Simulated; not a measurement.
Computed results, one entry a study.

C (Fd-3m):VN3H (0), core-level shifts. The cell holds 64 atoms: 60 C, 3 N and 1 H. Cell: a = 7.143 Å, b = 7.143 Å, c = 7.143 Å, α = 90.0°, β = 90.0°, γ = 90.0°. It derives from C (space group Fd-3m). Nearest the centre at fractional (0.500, 0.500, 0.500): H64 at 0.57 Å, C60 at 1.64 Å, N16 at 1.69 Å, N38 at 1.69 Å, N23 at 1.69 Å, C12 at 2.52 Å, C34 at 2.52 Å, C19 at 2.52 Å. The calculation used plane-wave PAW DFT, PBE; core-level binding energies by total-energy differences with a full core hole, atom by atom, with cutoff 420 eV, 1×1×1 k-mesh, smearing width 0.01 eV, host energy dense -250.808 eV/atom, host miss at planned k 0.0909038 eV/atom, planned k 1x1x1 Gamma-centred, labelled N_a: 22, C_b: 0, C_c: 59, N_d: 15, C_e: 11, C_f: 6, C_g: 48, cell from the host's, relaxed in a run of its own. The shift of C 1s on C60, 1.6 Å from the centre is -1.38 eV and the shift of C 1s on C12, 2.5 Å from the centre is +0.74 eV. The shift of C 1s on C7, 2.9 Å from the centre is +0.06 eV. The shift of C 1s on C49, 3.6 Å from the centre is -0.01 eV. It took 1 run, 52 s in all on 4 threads of Arm Neoverse V2, shared host (the runs of this entry). The largest shift is -1.38 eV, on C60: a lower binding energy, as for an atom that has gained charge or whose hole is screened by the defect's electrons. Total-energy differences hold the final-state screening. The far atom is only some ångströms off, so it stands for the bulk roughly; holes see their images. One k-point samples the zone, so gaps and level spacings can miss the band edges. What this leaves open: sampling at the zone centre alone can move energies of charged and open-shell states by tenths of an eV or more in cells of this size; the images are only 7.1 Å apart; PBE makes the gap too small and tends to spread out bound carriers.

[Hosts, paths, dates, database ids (printed as entryN), source tags and the programs' standing remarks are cut or masked in the printed files.]
